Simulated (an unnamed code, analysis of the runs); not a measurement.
# Scatterers in a linear Ag chain, part 4 of 5

Which defect blocks the current most, and in which spin?

unnamed code; DFT PBE, plane waves, PAW; relaxation of a chain's period (the session's first sound run).

So far, conductance of the junction (G₀): step 5 (transmission, 12 atoms, spin collinear, start atoms) 0.678. Also absolute moment (μB): step 4 (relaxing the junction, 12 atoms, spin collinear, start atoms) 2.34; step 5 2.33.

## (7) Relaxing the junction, 13 atoms, spin none, start network

This step: DFT PBE, plane waves, PAW; relaxation of a junction in a chain, ends held (unnamed code).

System of this step: linear Ag chain, S placed at the side, bridge site. The cell holds 13 atoms: 12 Ag and 1 S. Its edges and angles: a = 7.500 Å, b = 7.500 Å, c = 31.837 Å, α = 90.0°, β = 90.0°, γ = 90.0°. Regions: held atoms, 7 atoms (7 Ag); free atoms, 6 atoms (5 Ag and 1 S). Vacuum lies along a and b. The structure's axis is c.

6 atoms at the defect are free to relax, while 7 stay where the perfect chain has them, so that the ends still repeat as a lead.

input.yaml reads:

```yaml
crystal:
  lattice:
    - [7.5, 0.0, 0.0]
    - [0.0, 7.5, 0.0]
    - [0.0, 0.0, 31.8372234258]
  atoms:
    - { symbol: Ag, position: [0.5, 0.5, 0.0] }
    - { symbol: Ag, position: [0.5, 0.5, 0.083333333] }
    - { symbol: Ag, position: [0.5, 0.5, 0.166666667] }
    - { symbol: Ag, position: [0.5, 0.5, 0.25] }
    - { symbol: Ag, position: [0.5, 0.5, 0.333333333] }
    - { symbol: Ag, position: [0.5, 0.5, 0.416666667] }
    - { symbol: Ag, position: [0.5, 0.5, 0.5] }
    - { symbol: Ag, position: [0.5, 0.5, 0.583333333] }
    - { symbol: Ag, position: [0.5, 0.5, 0.666666667] }
    - { symbol: Ag, position: [0.5, 0.5, 0.75] }
    - { symbol: Ag, position: [0.5, 0.5, 0.833333333] }
    - { symbol: Ag, position: [0.5, 0.5, 0.916666667] }
    - { symbol: S, position: [0.5, 0.768731101, 0.542356081] }
kpoints:
  mp_grid: { grid: [1, 1, 2] }
scf:
  occupations: { method: fermi_dirac, width: 0.05 }
hamiltonian:
  xc: pbe
relax:
  constraints: [{ sites: [0, 1, 2, 3, 9, 10, 11] }]
  f_tol: 0.03
  max_steps: 40
```

Launch:

```console
$ dft run input.yaml --threads 4 --pin off --max-ram 8192MiB --backend cpu --events-out ev --progress --plain --runs-dir out
```

Numbers of over 12 decimals in the logs are rounded to 6 here.

The program printed:

```text
[...]
Crystal: 13 atoms, lattice volume = 1790.844 Å³
Basis set: ecut = 420 eV, 35075 PW (Γ), exchange–correlation on 108×108×432 points (8 copies of the dense FFT grid, shifted against one another)
Bands: 141, of which v1, the nominal top of the filled ones, is band 117 counted from 1 (116 counted from 0)
Symmetry: 2 space group operations
[...]
k-points: 2
[...]
SCF iter   1: F=—  HF=-91972.457803 eV  |F-HF|=—  |Δ(HF+E_count)|=         —  Δρ=2.47e-3  dr2=4.42e-1  ethr=1.77e-3  ⟨swp⟩=8.5  Hψ=1276  notcnv=0
[...]
SCF iter   7: F=-91972.419966 eV  HF=-91972.419980 eV  |F-HF|=1.38e-5  |Δ(HF+E_count)|=   4.25e-6  Δρ=1.78e-5  dr2=1.79e-5  ethr=9.62e-9  ⟨swp⟩=3.0  Hψ=923  notcnv=0
SCF 1 converged in 7 iterations: F = -91972.419966 eV  dr2 = 1.79e-5
[...]
relax step   1: F+E_penalty+E_count = -91972.41996586 eV  Δ(F+E_penalty+E_count) = +0.000e0 eV  max|allowed force component| = 1.231e0 eV/Å  Δτ_max = 0.0000 Å  (7 SCF iters, dr2 threshold 2.25e-5 eV, accepted)
[...]
SCF iter   5: F=-91972.574677 eV  HF=-91972.574692 eV  |F-HF|=1.58e-5  |Δ(HF+E_count)|=   7.34e-5  Δρ=3.47e-5  dr2=5.72e-5  ethr=4.05e-8  ⟨swp⟩=3.0  Hψ=928  notcnv=0
SCF 2 converged in 5 iterations: F = -91972.574677 eV  dr2 = 5.72e-5
relax step   2: F+E_penalty+E_count = -91972.57467666 eV  Δ(F+E_penalty+E_count) = -1.547e-1 eV  max|allowed force component| = 4.483e-1 eV/Å  Δτ_max = 0.1621 Å  (5 SCF iters, dr2 threshold 9.47e-5 eV, accepted)
SCF iter   1: F=—  HF=-91972.690339 eV  |F-HF|=—  |Δ(HF+E_count)|=         —  Δρ=1.85e-3  dr2=8.07e-2  ethr=3.60e-4  ⟨swp⟩=4.5  Hψ=615  notcnv=0  defer=27
[...]
SCF iter   6: F=-91972.673505 eV  HF=-91972.673512 eV  |F-HF|=6.62e-6  |Δ(HF+E_count)|=   8.60e-6  Δρ=1.42e-5  dr2=1.05e-5  ethr=5.37e-9  ⟨swp⟩=4.0  Hψ=896  notcnv=0
SCF 3 converged in 6 iterations: F = -91972.673505 eV  dr2 = 1.05e-5
[...]
relax step   3: F+E_penalty+E_count = -91972.67350534 eV  Δ(F+E_penalty+E_count) = -9.883e-2 eV  max|allowed force component| = 1.882e-1 eV/Å  Δτ_max = 0.1951 Å  (6 SCF iters, dr2 threshold 1.26e-5 eV, accepted)
[... from here on, the SCF cycles and remarks between the steps are left out ...]
relax step   4: F+E_penalty+E_count = -91972.77005534 eV  Δ(F+E_penalty+E_count) = -9.655e-2 eV  max|allowed force component| = 2.619e-1 eV/Å  Δτ_max = 0.1952 Å  (7 SCF iters, dr2 threshold 4.70e-6 eV, accepted)
relax step   5: F+E_penalty+E_count = -91972.84372205 eV  Δ(F+E_penalty+E_count) = -7.367e-2 eV  max|allowed force component| = 1.718e-1 eV/Å  Δτ_max = 0.1951 Å  (6 SCF iters, dr2 threshold 1.21e-5 eV, accepted)
relax step   6: F+E_penalty+E_count = -91972.87860104 eV  Δ(F+E_penalty+E_count) = -3.488e-2 eV  max|allowed force component| = 3.686e-2 eV/Å  Δτ_max = 0.1889 Å  (6 SCF iters, dr2 threshold 1.27e-5 eV, accepted)
relax step   7: F+E_penalty+E_count = -91972.88431889 eV  Δ(F+E_penalty+E_count) = -5.718e-3 eV  max|allowed force component| = 3.701e-2 eV/Å  Δτ_max = 0.1203 Å  (8 SCF iters, accepted)
relax step   8: F+E_penalty+E_count = -91972.88771477 eV  Δ(F+E_penalty+E_count) = -3.396e-3 eV  max|allowed force component| = 4.212e-2 eV/Å  Δτ_max = 0.1609 Å  (9 SCF iters, accepted)
relax step   9: F+E_penalty+E_count = -91972.88828953 eV  Δ(F+E_penalty+E_count) = -5.748e-4 eV  max|allowed force component| = 1.097e-2 eV/Å  Δτ_max = 0.0244 Å  (5 SCF iters, dr2 threshold 1.77e-6 eV, accepted)
relax step  10: F+E_penalty+E_count = -91972.88828967 eV  Δ(F+E_penalty+E_count) = -1.416e-7 eV  max|allowed force component| = 1.097e-2 eV/Å  Δτ_max = 0.0000 Å  (3 SCF iters, accepted)
relax step  11: F+E_penalty+E_count = -91972.88862956 eV  Δ(F+E_penalty+E_count) = -3.399e-4 eV  max|allowed force component| = 1.368e-2 eV/Å  Δτ_max = 0.0319 Å  (7 SCF iters, accepted)
SCF iter   1: F=—  HF=-91972.890614 eV  |F-HF|=—  |Δ(HF+E_count)|=         —  Δρ=5.78e-4  dr2=5.11e-3  ethr=2.49e-5  ⟨swp⟩=5.5  Hψ=658  notcnv=0  defer=30
[...]
SCF iter   7: F=-91972.888832 eV  HF=-91972.888832 eV  |F-HF|=8.38e-9  |Δ(HF+E_count)|=   2.86e-7  Δρ=1.36e-6  dr2=4.72e-8  ethr=4.27e-11  ⟨swp⟩=4.0  Hψ=895  notcnv=0
SCF 12 converged in 7 iterations: F = -91972.888832 eV  dr2 = 4.72e-8
relax step  12: F+E_penalty+E_count = -91972.88883206 eV  Δ(F+E_penalty+E_count) = -2.025e-4 eV  max|allowed force component| = 1.126e-2 eV/Å  Δτ_max = 0.0447 Å  (7 SCF iters, accepted)
SCF converged after 7 iterations
Free energy (F): -91972.888832 eV
[...]
Internal energy: -91972.837279 eV  (E = F + TS)
E sigma→0 (E₀):  -91972.863056 eV
Entropy (-TS):   -0.051553 eV (-3.966 meV/atom)
Fermi energy:    -2.449106 eV
[...]
--- Forces (eV/Å), atoms counted from 1 ---
  atom   1  Ag     0.00000000    -0.00052056     0.09712738
  atom   2  Ag     0.00000000     0.00242490    -0.10129663
  atom   3  Ag     0.00000000    -0.03885669     0.12932378
  atom   4  Ag     0.00000000     0.04789459     0.16637631
  atom   5  Ag     0.00000000    -0.00317945     0.00016645
  atom   6  Ag     0.00000000     0.00182004     0.00091345
  atom   7  Ag     0.00000000     0.00528407     0.00899094
  atom   8  Ag     0.00000000    -0.00418866     0.00575520
  atom   9  Ag     0.00000000    -0.00017140    -0.00019967
  atom  10  Ag     0.00000000    -0.04845789    -0.30184295
  atom  11  Ag     0.00000000     0.05166199     0.10899337
  atom  12  Ag     0.00000000    -0.01043464    -0.10306587
  atom  13  S      0.00000000    -0.00328349    -0.01126167
  max |Σ_I F_I| component: 1.99e-5 eV/Å
--- Relaxed structure (12 steps of the walk, 12 accepted, 0 SCFs on fresh bases) ---
  F+E_penalty+E_count = -91972.88883206 eV   max|allowed force component| = 1.126e-2 eV/Å
  atoms:
    - { symbol: Ag, position: [0.5, 0.5, 0.0] }
    - { symbol: Ag, position: [0.5, 0.5, 0.083333] }
    - { symbol: Ag, position: [0.5, 0.5, 0.166666667] }
    - { symbol: Ag, position: [0.5, 0.5, 0.250000] }
    - { symbol: Ag, position: [0.5, 0.393312, 0.331748] }
    - { symbol: Ag, position: [0.5, 0.568907, 0.404070] }
    - { symbol: Ag, position: [0.5, 0.462944, 0.485562] }
    - { symbol: Ag, position: [0.5, 0.509682, 0.593589] }
    - { symbol: Ag, position: [0.5, 0.641271, 0.673121] }
    - { symbol: Ag, position: [0.5, 0.5, 0.750000] }
    - { symbol: Ag, position: [0.5, 0.5, 0.833333] }
    - { symbol: Ag, position: [0.5, 0.5, 0.916667] }
    - { symbol: S, position: [0.5, 0.689746, 0.534491] }
```

Wall time 74 s (4 threads of Arm Neoverse V1, shared host); peak memory 2.4 GiB.

Relaxation path:

```csv
step,energy less that of the first step (eV),largest force component (eV/Å)
1,0.0000,1.2308
2,-0.1547,0.4483
3,-0.2535,0.1882
4,-0.3501,0.2619
5,-0.4238,0.1718
6,-0.4586,0.0369
7,-0.4644,0.0370
8,-0.4677,0.0421
9,-0.4683,0.0110
10,-0.4683,0.0110
11,-0.4687,0.0137
12,-0.4689,0.0113
```

Forces are held to the 2 operations that the run works with; a distortion that breaks them can't arise in this run.

The atoms that moved most (Å):

```csv
atom,dx,dy,dz,length
Ag9,0.000,1.060,0.205,1.079
Ag5,0.000,-0.800,-0.050,0.802
Ag6,0.000,0.517,-0.401,0.654
S13,0.000,-0.592,-0.250,0.643
Ag7,0.000,-0.278,-0.460,0.537
Ag8,0.000,0.073,0.327,0.334
```

Numbers from this step:

```
energy at zero smearing : -91972.8631 eV
```

The largest force component on a free atom ends at 0.011 eV/Å, under the limit of 0.03. S ends nearest to Ag at 2.31 Å and Ag at 2.32 Å. 4 atoms of the wire itself, hydrogen apart, moved by over 0.45 Å, up to 1.08 Å.

## (8) Transmission between the leads, 13 atoms, spin none, start network

This step: DFT PBE, plane waves, PAW; transmission of a junction in a chain (unnamed code).

The transmission is computed for this geometry, without spin, unlike the transmission run before.

input.yaml reads:

```yaml
crystal:
  lattice:
    - [7.5, 0.0, 0.0]
    - [0.0, 7.5, 0.0]
    - [0.0, 0.0, 31.8372234258]
  atoms:
    - { symbol: Ag, position: [0.5, 0.5, 0.0] }
    - { symbol: Ag, position: [0.5, 0.5, 0.083333333] }
    - { symbol: Ag, position: [0.5, 0.5, 0.166666667] }
    - { symbol: Ag, position: [0.5, 0.5, 0.25] }
    - { symbol: Ag, position: [0.5, 0.3933124469, 0.33174819] }
    - { symbol: Ag, position: [0.5, 0.5689070413, 0.4040698101] }
    - { symbol: Ag, position: [0.5, 0.4629438696, 0.4855624104] }
    - { symbol: Ag, position: [0.5, 0.5096823363, 0.5935889437] }
    - { symbol: Ag, position: [0.5, 0.6412707158, 0.673121174] }
    - { symbol: Ag, position: [0.5, 0.5, 0.75] }
    - { symbol: Ag, position: [0.5, 0.5, 0.833333333] }
    - { symbol: Ag, position: [0.5, 0.5, 0.916666667] }
    - { symbol: S, position: [0.5, 0.6897462284, 0.5344906193] }
kpoints:
  mp_grid: { grid: [1, 1, 4] }
scf:
  occupations: { method: fermi_dirac, width: 0.05 }
hamiltonian:
  xc: pbe
output:
  transmission:
    e_range: [-2, 2]
    de: 0.035
    kmesh: [1, 1]
    reduced_basis: true
    leads: [[11, 0]]
  dos: { projected: true, e_range: [-4, 3] }
  write_potential: true
  write_density: true
  volumetric_format: npy
```

The program printed:

```text
[...]
Crystal: 13 atoms, lattice volume = 1790.844 Å³
Basis set: ecut = 420 eV, 35075 PW (Γ)
Bands: 141, of which v1, the nominal top of the filled ones, is band 117 counted from 1 (116 counted from 0)
Symmetry: 2 space group operations
[...]
k-points: 3 of 4 (time reversal used)
[...]
SCF iter   1: F=—  HF=-91972.939291 eV  |F-HF|=—  |Δ(HF+E_count)|=         —  Δρ=2.24e-3  dr2=4.70e-1  ethr=1.77e-3  ⟨swp⟩=7.3  Hψ=1826  notcnv=0  defer=12
[...]
SCF iter   9: F=-91972.898896 eV  HF=-91972.898896 eV  |F-HF|=4.54e-8  |Δ(HF+E_count)|=   2.37e-7  Δρ=1.86e-6  dr2=9.14e-8  ethr=4.27e-11  ⟨swp⟩=12.0  Hψ=1796  notcnv=0
SCF 1 converged in 9 iterations: F = -91972.898896 eV  dr2 = 9.14e-8
[...]
transmission: 40 of 240 steps passed
transmission: 80 of 240 steps passed
[...]
transmission: 240 of 240 steps passed
[...]
SCF converged after 9 iterations
Free energy (F): -91972.898896 eV
[...]
Internal energy: -91972.859031 eV  (E = F + TS)
E sigma→0 (E₀):  -91972.878963 eV
Entropy (-TS):   -0.039865 eV (-3.067 meV/atom)
Fermi energy:    -2.439450 eV
[...]
--- Band table (eV) ---
  k-point 0: bands = [... 113 lower, -3.3389, -2.9646, -2.7702, -2.6073, -2.1257, -1.8303, -0.9914, -0.5452, ... 20 higher]
  k-point 1: bands = [... 113 lower, -3.2983, -3.0367, -2.6779, -2.6073, -2.2430, -1.7072, -1.0973, -0.4439, ... 20 higher]
  k-point 2: bands = [... 113 lower, -3.2515, -3.1021, -2.6073, -2.5755, -2.3616, -1.5892, -1.2101, -0.3221, ... 20 higher]
--- Transmission ---
  basis      : 497 plane waves across, 40 finite elements along
  points     : 1, standing for a mesh of 1 x 1
  unconverged: the k-mesh may be too coarse, since an axis without vacuum has one point: set a kmesh with more there, and mesh_tolerance
[...]
filled         : 27.2 meV over the level at which it is neutral
    channels       : 1.000000e0 a spin
[...]
junction   : crystal 0 to crystal 0, 0.63 to 29.81 Å
    transmission   : 5.162850e-1 a spin
    error estimate : 6.056683e-5 a spin from the reduction of the transverse basis, at the most 1.632910e-4 at -0.845000 eV
    conductance    : 7.0866e13 S/m² at 300 K (7.0847e13 on every other energy)
[...]
resistance     : 6.8514e-3 Ω µm² beyond half of each lead's own
```

Elapsed: 51 s, on 4 threads; peak memory 2.9 GiB.

Numbers from this step:

| Quantity | Value |
| --- | --- |
| energy at zero smearing | -91972.8790 eV |
| transmission at the energy nearest the Fermi level, one spin | 0.5163 |
| step of the lead's Hamiltonian | 22.4 meV |
| conductance of the junction | 0.5145 G₀ |

The transmission, one spin by energy, zero at the Fermi level:

```csv
energy (eV),"transmission, one spin"
-2.000,0.00330
-1.790,3.1e-5
-1.615,0
-1.405,0
-1.195,0
-0.985,0.262
-0.810,0.385
-0.600,0.395
-0.390,0.445
-0.215,0.499
-0.075,0.518
-0.005,0.516
0.205,0.479
0.415,0.431
0.590,0.400
0.800,0.366
1.010,0.322
1.185,0.280
1.395,0.238
1.605,0.218
1.815,0.236
```

The open channels of the lead, one spin by energy, zero at the Fermi level:

energy (eV), open channels of the lead, one spin and a bar:
```
   -2.000       3.00 ##############################
   -1.790       1.00 ##########
   -1.615       0.00 
   -1.405       0.00 
   -1.195       0.00 
   -0.985       1.00 ##########
   -0.810       1.00 ##########
   -0.600       1.00 ##########
   -0.390       1.00 ##########
   -0.215       1.00 ##########
   -0.005       1.00 ##########
    0.205       1.00 ##########
    0.415       1.00 ##########
    0.590       1.00 ##########
    0.800       1.00 ##########
    1.010       1.00 ##########
    1.185       1.00 ##########
    1.395       1.00 ##########
    1.605       1.00 ##########
    1.815       1.00 ##########
```

Projected DOS an atom over height of the atomic layer and energy from the Fermi level. Layers: Ag Ag Ag Ag Ag Ag Ag S Ag Ag Ag Ag Ag (hydrogen named only where alone); broadened by a Gaussian of 0.15 eV, since few k-points sample the long cell.

Ten even steps from '0' (0.0 states/eV) to '9' (9.9 states/eV), each cell a mean:
```
0000000000000
0000000000000
0000000000000
0000000000000
0000000000000
0000000100000
0000000400000
0000000200000
0000000000000
1100100100110
0001101210010
0000011110000
0000000000000
2221000000122
3333210002333
6454541014554
9998672028799
6758783048767
2223547083322
2333337063323
2322235042222
1001123022100
```
Columns: height of the atomic layer (Å) from 0 to 29.2 (not evenly spaced); rows upwards: energy from the Fermi level (eV) from -3.98 to 1.47.

The conductance is 0.514 G₀, with 1 channel a spin open in the lead. The lead's Hamiltonian steps by 22.4 meV, which the program lets pass, though it counts in the error estimate.

## (9) Conductance and thermopower from T(E), 13 atoms

This step: Landauer integrals over the computed T(E), interpolated linearly between its energies (analysis of the runs above).

Numbers from this step:

```
conductance at 300 K, interpolated from T(E) : 0.5143 G₀
thermopower at 300 K                         : 1.077 μV/K
Lorenz number over L0                        : 0.9908
```

T(E) held rigid; rough near sharp steps of T(E). Table of conductance at 300 K by shift of the leads' level:

```csv
shift of the leads' level (eV),conductance at 300 K (G₀)
-1.15,0.00736
-1.05,0.120
-0.95,0.296
-0.85,0.370
-0.75,0.388
-0.65,0.392
-0.55,0.404
-0.45,0.427
-0.40,0.443
-0.30,0.474
-0.20,0.501
-0.10,0.515
0.00,0.514
0.10,0.501
0.20,0.480
0.30,0.457
0.40,0.435
0.50,0.415
0.60,0.398
0.70,0.382
0.80,0.366
0.90,0.346
0.95,0.336
1.05,0.312
1.15,0.288
1.25,0.266
1.35,0.246
1.45,0.231
1.55,0.221
1.65,0.219
```

T(E) held rigid; rough near sharp steps of T(E). Thermopower at 300 K against shift of the leads' level:

shift of the leads' level (eV), thermopower at 300 K (μV/K) and a bar from the least value:
```
    -1.15       -350 
    -1.00        -59 #########################
    -0.90        -16 ############################
    -0.75         -1 #############################
    -0.60         -2 #############################
    -0.50         -4 #############################
    -0.35         -5 #############################
    -0.20         -3 #############################
    -0.10         -1 #############################
     0.05          2 ##############################
     0.20          3 ##############################
     0.30          4 ##############################
     0.45          3 ##############################
     0.60          3 ##############################
     0.70          3 ##############################
     0.85          4 ##############################
     1.00          5 ##############################
     1.10          6 ##############################
     1.25          6 ##############################
     1.40          5 ##############################
     1.50          3 ##############################
     1.65         -1 #############################
```

The two levels move by half the bias each and T(E) is held rigid. Table of current from the zero-bias T(E) by bias:

```csv
bias (V),current from the zero-bias T(E) (μA)
0.000,0
0.100,3.98
0.200,7.94
0.300,11.8
0.400,15.7
0.500,19.4
0.600,23.1
0.700,26.7
0.800,30.1
0.900,33.5
1.000,36.7
1.100,39.9
1.200,43.0
1.300,46.1
1.400,49.1
1.500,52.0
1.600,55.0
1.700,57.8
1.800,60.6
1.900,63.1
2.000,65.4
```

The thermopower is 1.08 μV/K. The Lorenz ratio is 0.99, where the Wiedemann-Franz law gives 1. Moving the level by up to 0.1 eV either way gives -0.95 to 2.6 μV/K.

(Part 4 of 5 ends here.)

[Logs are printed without paths, hosts, clocks, repeated set-up lines and the standing remarks that a program may print on its own settings, such as how far it seeks lower states.]

[Hosts, paths, dates, database ids (printed as entryN), source tags and the programs' standing remarks are cut or masked in the printed files.]
